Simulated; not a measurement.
# Calculated records

### The stack of Ta2CF2 MXene under 2H-WSSe, shifted by two thirds of the diagonal between two gates

The cell holds 8 atoms: 2 F, 2 Ta, 1 C, 1 Se, 1 W and 1 S. Its edges and angles: a = 3.200 Å, b = 3.200 Å, c = 52.001 Å, α = 90.0°, β = 90.0°, γ = 120.0°. Regions: layer 1: Ta2CF2 MXene, 5 atoms (2 F, 2 Ta and 1 C); layer 2: 2H-WSSe, 3 atoms (1 Se, 1 W and 1 S). Vacuum lies along c.

| Item | Value |
| --- | --- |
| method | plane-wave DFT, PBE-D3(BJ), built-in PAW (and 1 further level or step) |
| program | unnamed code |
| settings of one run | cutoff 420 eV, 24×24×1 k-mesh, Fermi-Dirac occupations, smearing width 0.02585 eV, 2 layers, gates two, opposite, displacement field 0, PAW set soft 2, distance from the layer to a gate 4 Å |
| cost | 9 runs, 8.9 min in all on 4 threads of AMD EPYC 9R14 (Zen 4), shared host (the runs of this entry) |
| notes | The program’s warnings: xc potential rough in thin density. The main runs have no spin polarisation; a magnetic state could lie lower and would change these results. Spin-orbit coupling is left out, which matters for the bands of elements this heavy. The MXene’s terminations sit over the metal atoms of its far layer; the site over carbon or nitrogen, which some compounds prefer, was not run. |
| gap with uncharged gates | none |
| electrostatic distance between the gates | 8.39 Å |
| geometric distance between the gates | 19.0 Å |
| gap at 3.62 V/nm | none |

The stack has no gap, with or without a field of 3.6 V/nm. The layers screen the field: the voltage is that of a vacuum gap 10.6 Å narrower than the real distance.

[Hosts, paths, dates, database ids (printed as entryN), source tags and the programs' standing remarks are cut or masked in the printed files.]

[Maps of the electrostatic potential energy from the program leave out the sawtooth potential of an applied field or a dipole correction, so their vacuum need not be flat; planar profiles and work functions include it.]
